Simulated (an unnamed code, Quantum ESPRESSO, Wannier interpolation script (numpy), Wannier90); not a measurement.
# Berry curvature and Hall response of free-standing square Mo monolayer, spacing 3.069 A, part 2 of 2

How large a transverse current does the Berry curvature of free-standing square Mo monolayer, spacing 3.069 A drive, and how does it follow the filling?

unnamed code; PBE, plane waves, spinors with spin–orbit coupling; Wannier interpolation.

So far. Step 2 (The state with spin–orbit coupling): The run ends ferromagnetic, in the typed pattern.

## (4) Berry-phase sums

Level of this step: Wannier interpolation of PBE plane-wave DFT on spinors with spin-orbit coupling, norm-conserving fully relativistic potentials; rigid bands, intrinsic parts; majority spin along the axis (Wannier interpolation script (numpy)).

Now the model is summed over the zone. Several meshes show the convergence; the finer ones use the symmetry of the state to skip equivalent points.

A script picks the subspace from the projections, lowers the spread by a short descent, and takes spin and orbital operators from the orthonormalised projections. Pairs of states closer than 0.02 eV are damped in the spin and orbital sums (the key broadening serves the optics alone). Meshes are rounded to multiples of the Wannier mesh, and the results are averaged over the point group, which imposes its zeros and equalities. The tops of the windows are set anew from the energies on the Wannier mesh. The cell holds 14.0 Å along the normal, vacuum included. Logs give S/cm of that cell; tables and results give the sheet's conductance, and components with a current or field along the normal have no meaning. The axis is that of the majority spin, which the programs print as a positive magnetization.

Contents of berry.in:

```
seed = w
model = projections
fermi_energy = -1.36161
temperature = 100
threads = 2
electrons = 6
moments = 0.000 -0.000 1.189
meshes = 55 55 1  115 115 1  170 170 1
reduce_mesh = true
outer_window = -5.17 36.33
frozen_window = -5.17 1.64
subspace_iterations = 15
spread_steps = 150
start = atomic
broadening = 0.1
plane = -0.5 -0.5 -0.0  1 0 0  0 1 0
plane_points = 61
node_window = 0.2
node_mesh = 14
tight_binding_limit = true
bands_file = bands.tsv
path = 0 0 0  0 0.5 0  0.5 0.5 0  0 0 0
check_window = 1.5
```

Launch:

```console
python berry.py berry.in
```

Output:

```text
Wannier interpolation of Berry-phase quantities

 bands 164, functions 18, k-points 25 (5 5 1), neighbours 6
 states in the outer window: 124 to 155; frozen: 10 to 14
 subspace: Omega_I = 18.9898 A^2 after 15 iterations; least singular value of the projections 8.18e-02; spread descent 150 steps; share on the trial orbitals 0.9405
 total spread 24.1842 A^2
   n      centre (A)                     spread (A^2)
   1   -0.1101    0.1774    7.9082     1.6404
   2   -0.2635    0.2404    6.1064     1.4899
   3   -0.1552    0.3185    6.0629     1.6267
   4   -0.4766    0.3534    7.7090     1.4147
   5    0.4899    0.4908    7.1847     1.2995
   6    0.4386    0.4478    6.7191     1.3010
[...]
sums are averaged over 16 operations of the point group (8 with time reversal)
 Fermi level of the model for 6 electrons at 100 K: -1.3590 eV (+3 meV from the typed one)

 bands on the path within 1.5 eV of the Fermi level: miss against the run's own, r.m.s. 24.5 meV, largest 138 meV (669 levels)
 model ready after 10 s

 anomalous Hall conductivity at the Fermi level (S/cm)
   mesh            T = 0: yz          zx          xy    |  T: yz          zx          xy       seconds   points summed
   55   55    1          0.0         0.0       -20.8  |         0.0         0.0       -23.0       2.2      3025
  115  115    1          0.0         0.0       -32.2  |         0.0         0.0       -25.2       1.4      1950
  170  170    1          0.0         0.0       -37.8  |         0.0         0.0       -25.2       3.0      4275
 mesh 55 55 1: spin Hall z:xy x:yz y:zx      26.9      -0.2     -20.7; orbital     960.4    -224.8     132.8; Nernst   0.000   0.000   0.667
 mesh 115 115 1: spin Hall z:xy x:yz y:zx      27.8      -0.1     -19.8; orbital     956.3    -224.4     126.9; Nernst   0.000   0.000   0.701
 mesh 170 170 1: spin Hall z:xy x:yz y:zx      27.1      -0.1     -19.8; orbital     957.6    -224.1     129.9; Nernst   0.000   0.000   0.723
 without the off-diagonal position elements, mesh 115 115 1, at T:         0.0         0.0       -14.5
 largest part removed by the averaging on the shifted mesh 55 55 1 (noise of model and mesh): ahc 0, shc 3, ohc 33

 at the Fermi level, T = 100 K: states below 6.001, density of states 2.846 /eV a cell
 anomalous Nernst conductivity yz zx xy (A/(m K)):     0.000     0.000     0.723
 plasma energies xx yy zz (eV):    3.575    3.575    0.000
 spin moment of the model (muB):    0.000    0.000    2.094
 orbital moment about the atoms (muB):   0.0000   0.0000  -0.0193
 spin Hall conductivity ((hbar/e) S/cm); rows current, columns field
   x         0.0        0.0        0.0
             0.0        0.0       -0.1
             0.0       19.8        0.0
   y         0.0        0.0        0.1
             0.0        0.0        0.0
           -19.8        0.0        0.0
   z         0.0       27.1        0.0
           -27.1        0.0        0.0
             0.0        0.0        0.0
 orbital (atom-centred) Hall conductivity ((hbar/e) S/cm); rows current, columns field
   x         0.0        0.0        0.0
             0.0        0.0     -224.1
             0.0     -129.9        0.0
   y         0.0        0.0      224.1
             0.0        0.0        0.0
           129.9        0.0        0.0
   z         0.0      957.6        0.0
          -957.6        0.0        0.0
             0.0        0.0        0.0
[...]
curvature map on 61 x 61 points: largest |Omega| x y z (A^2)        1.1        1.2       31.3

 touching points of neighbouring bands within 0.2 eV: 6 found (1 s; the search isn't exhaustive)
    k (fractional)              lower band  E-EF (eV)  Chern number
   0.2773   0.1509   0.0000        7       0.128 line or unresolved
  -0.2201   0.4050   0.0000        6      -0.197 line or unresolved
  -0.2892   0.1607   0.0000        7       0.087 line or unresolved
  -0.2098  -0.3767   0.0000        6      -0.157 line or unresolved
  -0.3888  -0.2148   0.0000        6      -0.177 line or unresolved
  -0.2616  -0.1378   0.0000        7       0.186 line or unresolved

 done after 20 s
```

Elapsed: 21 s, on 2 threads of Arm Neoverse N1, shared host; peak memory 0.35 GiB; 29 s of CPU time.

The model's spin moment lies too far from the self-consistent one (limit: 5 % plus 0.06 μB), so its sums are not taken as properties.

Read from the output:

* least singular value of the projections: 0.08176
* miss along the path near the Fermi energy, r.m.s.: 0.02447 eV
* miss along the path near the Fermi energy, largest: 0.1377 eV

## (5) The same on the program's own minimised functions

The Hall conductivity doesn't hang on the choice of functions if both span the same states, so a second set is a check.

Contents of berry.in:

```
seed = w
model = tb_file
fermi_energy = -1.36161
temperature = 100
threads = 2
electrons = 6
moments = 0.000 -0.000 1.189
meshes = 55 55 1  115 115 1
all_quantities = false
reduce_mesh = true
bands_file = bands.tsv
path = 0 0 0  0 0.5 0  0.5 0.5 0  0 0 0
check_window = 1.5
```

Launch:

```console
python berry.py berry.in
```

Output:

```text
Wannier interpolation of Berry-phase quantities

 model read from w_tb: 18 functions, 25 lattice vectors, mesh 5 5 1
 total spread 24.8470 A^2
   n      centre (A)                     spread (A^2)
   1    0.4838   -0.3045    6.3221     1.5805
   2    0.3139   -0.5056    6.3427     1.5076
   3   -0.3038    0.4841    7.6775     1.5804
   4   -0.5056    0.3137    7.6575     1.5078
   5    0.0209   -0.0690    7.0001     1.0537
   6    0.4143    0.4144    7.4933     1.3799
[...]
sums are averaged over 16 operations of the point group (8 with time reversal)
 Fermi level of the model for 6 electrons at 100 K: -1.3759 eV (-14 meV from the typed one)

 bands on the path within 1.5 eV of the Fermi level: miss against the run's own, r.m.s. 19.6 meV, largest 121 meV (672 levels)
 model ready after 0 s

 anomalous Hall conductivity at the Fermi level (S/cm)
   mesh            T = 0: yz          zx          xy    |  T: yz          zx          xy       seconds   points summed
   55   55    1          0.0         0.0        21.8  |         0.0         0.0        34.8       1.0      3025
  115  115    1          0.0         0.0        15.0  |         0.0         0.0        33.1       0.6      1950
 largest part removed by the averaging on the shifted mesh 55 55 1 (noise of model and mesh): ahc 0

 at the Fermi level, T = 100 K: states below 5.984, density of states 2.692 /eV a cell
 anomalous Nernst conductivity yz zx xy (A/(m K)):     0.000     0.000     0.911

[...]
done after 2 s
```

It took 2.9 s on 2 threads; peak memory 0.08 GiB.

Numbers from this step:

- miss along the path near the Fermi energy, r.m.s.: 0.01960 eV
- total spread: 24.85 Å²

On the same mesh the Hall value goes from -0.0912 to 0.120 e²/h, a change of 231 %, so this choice matters. The Nernst value goes from 0.98 to 1.3 nA/K.

## (6) A changed input

One choice of the model is changed to see whether the results hang on it: a long subspace iteration.

Contents of berry.in:

```
seed = w
model = projections
fermi_energy = -1.36161
temperature = 100
threads = 2
electrons = 6
moments = 0.000 -0.000 1.189
meshes = 55 55 1  115 115 1
reduce_mesh = true
outer_window = -5.17 36.33
frozen_window = -5.17 1.64
spread_steps = 150
start = atomic
broadening = 0.1
subspace_iterations = 120
bands_file = bands.tsv
path = 0 0 0  0 0.5 0  0.5 0.5 0  0 0 0
check_window = 1.5
```

Launch:

```console
python berry.py berry.in
```

Output:

```text
Wannier interpolation of Berry-phase quantities

 bands 164, functions 18, k-points 25 (5 5 1), neighbours 6
 states in the outer window: 124 to 155; frozen: 10 to 14
 subspace: Omega_I = 18.9364 A^2 after 87 iterations; least singular value of the projections 8.14e-02; spread descent 150 steps; share on the trial orbitals 0.9348
 total spread 24.3481 A^2
   n      centre (A)                     spread (A^2)
   1    0.0060   -0.0219    7.9938     1.7518
   2   -0.0368   -0.0537    7.9397     1.5682
   3    0.0008    0.0156    5.9514     1.7605
   4   -0.0478   -0.0244    5.9919     1.5661
   5   -0.5384   -0.5351    7.0567     1.3429
   6    0.5664   -0.5560    7.0669     1.3319
[...]
sums are averaged over 16 operations of the point group (8 with time reversal)
 Fermi level of the model for 6 electrons at 100 K: -1.3604 eV (+1 meV from the typed one)

 bands on the path within 1.5 eV of the Fermi level: miss against the run's own, r.m.s. 28.4 meV, largest 160 meV (668 levels)
 model ready after 33 s

 anomalous Hall conductivity at the Fermi level (S/cm)
   mesh            T = 0: yz          zx          xy    |  T: yz          zx          xy       seconds   points summed
   55   55    1          0.0         0.0       -20.6  |         0.0         0.0       -20.2       2.2      3025
  115  115    1          0.0         0.0       -25.8  |         0.0         0.0       -22.4       1.5      1950
 mesh 55 55 1: spin Hall z:xy x:yz y:zx      25.9      -0.5     -21.6; orbital     965.7    -225.2     120.1; Nernst   0.000   0.000   0.674
 mesh 115 115 1: spin Hall z:xy x:yz y:zx      27.3      -0.4     -21.7; orbital     962.1    -223.8     114.8; Nernst   0.000   0.000   0.658
 largest part removed by the averaging on the shifted mesh 55 55 1 (noise of model and mesh): ahc 0, shc 2, ohc 10

 at the Fermi level, T = 100 K: states below 5.993, density of states 2.797 /eV a cell
 anomalous Nernst conductivity yz zx xy (A/(m K)):     0.000     0.000     0.658
 plasma energies xx yy zz (eV):    3.636    3.636    0.000
 spin moment of the model (muB):    0.000    0.000    2.098
 orbital moment about the atoms (muB):   0.0000   0.0000  -0.0193
 spin Hall conductivity ((hbar/e) S/cm); rows current, columns field
   x         0.0        0.0        0.0
             0.0        0.0       -0.4
             0.0       21.7        0.0
   y         0.0        0.0        0.4
             0.0        0.0        0.0
           -21.7        0.0        0.0
   z         0.0       27.3        0.0
           -27.3        0.0        0.0
             0.0        0.0        0.0
 orbital (atom-centred) Hall conductivity ((hbar/e) S/cm); rows current, columns field
   x         0.0        0.0        0.0
             0.0        0.0     -223.8
             0.0     -114.8        0.0
   y         0.0        0.0      223.8
             0.0        0.0        0.0
           114.8        0.0        0.0
   z         0.0      962.1        0.0
          -962.1        0.0        0.0
             0.0        0.0        0.0
[...]
done after 36 s
```

Run time: 37 s. Hardware: 2 threads; peak memory 0.35 GiB.

Numbers from this step:

```yaml
gauge_invariant_spread: 18.94 Å²
miss_along_the_path_near_the_fermi_energy_r_m_s: 0.02841 eV
miss_along_the_path_near_the_fermi_energy_largest: 0.1597 eV
total_spread: 24.35 Å²
```

On the same mesh the Hall value goes from -0.0912 to -0.0808 e²/h, a change of 11 %. The Nernst value goes from 0.98 to 0.92 nA/K.

## (7) Another try

One choice of the model is changed to see whether the results hang on it: neither subspace iterations nor spread descent (projections alone).

berry.in: that of step 6 with these lines changed.

```diff
@@ -11,6 +11,6 @@
 frozen_window = -5.17 1.64
-spread_steps = 150
 start = atomic
 broadening = 0.1
-subspace_iterations = 120
+spread_steps = 0
+subspace_iterations = 0
 bands_file = bands.tsv
```

Launch:

```console
python berry.py berry.in
```

Output:

```text
Wannier interpolation of Berry-phase quantities

 bands 164, functions 18, k-points 25 (5 5 1), neighbours 6
 states in the outer window: 124 to 155; frozen: 10 to 14
 subspace: Omega_I = 30.9230 A^2 [...]; least singular value of the projections 8.25e-02; [...]; share on the trial orbitals 0.9970
 total spread 45.7219 A^2
   n      centre (A)                     spread (A^2)
   1    0.0000    0.0000    7.0000     3.4731
   2    0.0000    0.0000    7.0000     3.5579
   3    0.0000    0.0000    7.0000     4.5557
   4    0.0000    0.0000    7.0000     4.7067
   5    0.0000    0.0000    7.0000     4.3927
   6    0.0000    0.0000    7.0000     4.4137
[...]
sums are averaged over 16 operations of the point group (8 with time reversal)
 Fermi level of the model for 6 electrons at 100 K: -1.4094 eV (-48 meV from the typed one)

 bands on the path within 1.5 eV of the Fermi level: miss against the run's own, r.m.s. 59.9 meV, largest 417 meV (668 levels)
 model ready after 3 s

 anomalous Hall conductivity at the Fermi level (S/cm)
   mesh            T = 0: yz          zx          xy    |  T: yz          zx          xy       seconds   points summed
   55   55    1          0.0         0.0       139.0  |         0.0         0.0        95.6       2.2      3025
  115  115    1          0.0         0.0       145.8  |         0.0         0.0        97.0       1.4      1950
 mesh 55 55 1: spin Hall z:xy x:yz y:zx      44.1      -0.6     -38.7; orbital     944.5    -158.2      95.4; Nernst   0.000   0.000   0.754
 mesh 115 115 1: spin Hall z:xy x:yz y:zx      41.8      -0.5     -38.8; orbital     947.4    -157.4     103.6; Nernst   0.000   0.000   0.851
 largest part removed by the averaging on the shifted mesh 55 55 1 (noise of model and mesh): ahc 0, shc 8, ohc 16

 at the Fermi level, T = 100 K: states below 5.995, density of states 2.427 /eV a cell
 anomalous Nernst conductivity yz zx xy (A/(m K)):     0.000     0.000     0.851
 plasma energies xx yy zz (eV):    3.529    3.529    0.000
 spin moment of the model (muB):    0.000    0.000    2.056
 orbital moment about the atoms (muB):   0.0000   0.0000  -0.0226
 spin Hall conductivity ((hbar/e) S/cm); rows current, columns field
   x         0.0        0.0        0.0
             0.0        0.0       -0.5
             0.0       38.8        0.0
   y         0.0        0.0        0.5
             0.0        0.0        0.0
           -38.8        0.0        0.0
   z         0.0       41.8        0.0
           -41.8        0.0        0.0
             0.0        0.0        0.0
 orbital (atom-centred) Hall conductivity ((hbar/e) S/cm); rows current, columns field
   x         0.0        0.0        0.0
             0.0        0.0     -157.4
             0.0     -103.6        0.0
   y         0.0        0.0      157.4
             0.0        0.0        0.0
           103.6        0.0        0.0
   z         0.0      947.4        0.0
          -947.4        0.0        0.0
             0.0        0.0        0.0
[...]
done after 6 s
```

Run time: 7.2 s. Hardware: 2 threads; peak memory 0.35 GiB; 11 s of CPU time.

Numbers from this step:

```yaml
gauge_invariant_spread: 30.92 Å²
miss_along_the_path_near_the_fermi_energy_r_m_s: 0.05987 eV
miss_along_the_path_near_the_fermi_energy_largest: 0.4169 eV
total_spread: 45.72 Å²
```

The miss along the path goes from 24 to 60 meV r.m.s. That is beyond the limits, so its sums don't count.

## (8) Results

```json
{
  "Hall conductivities": "none obtained"
}
```

In words: No Hall value is taken from this chain: the model's moment is off, as told above.

[Logs and program files are shortened in this print: banners, set-up blocks, solver, clock and traceback lines can be left out without a mark of their own.]

[Logs are printed without paths, hosts, clocks, repeated set-up lines and the standing remarks that a program may print on its own settings, such as how far it seeks lower states.]

[Hosts, paths, dates, database ids (printed as entryN), source tags and the programs' standing remarks are cut or masked in the printed files.]

[Where a cell is said to come from a database of computed structures, the database is the Materials Project.]

[Lattice constants of own cells that a recipe calls measured were typed without a cited source.]

[This study's Quantum ESPRESSO runs used version 7.5.]
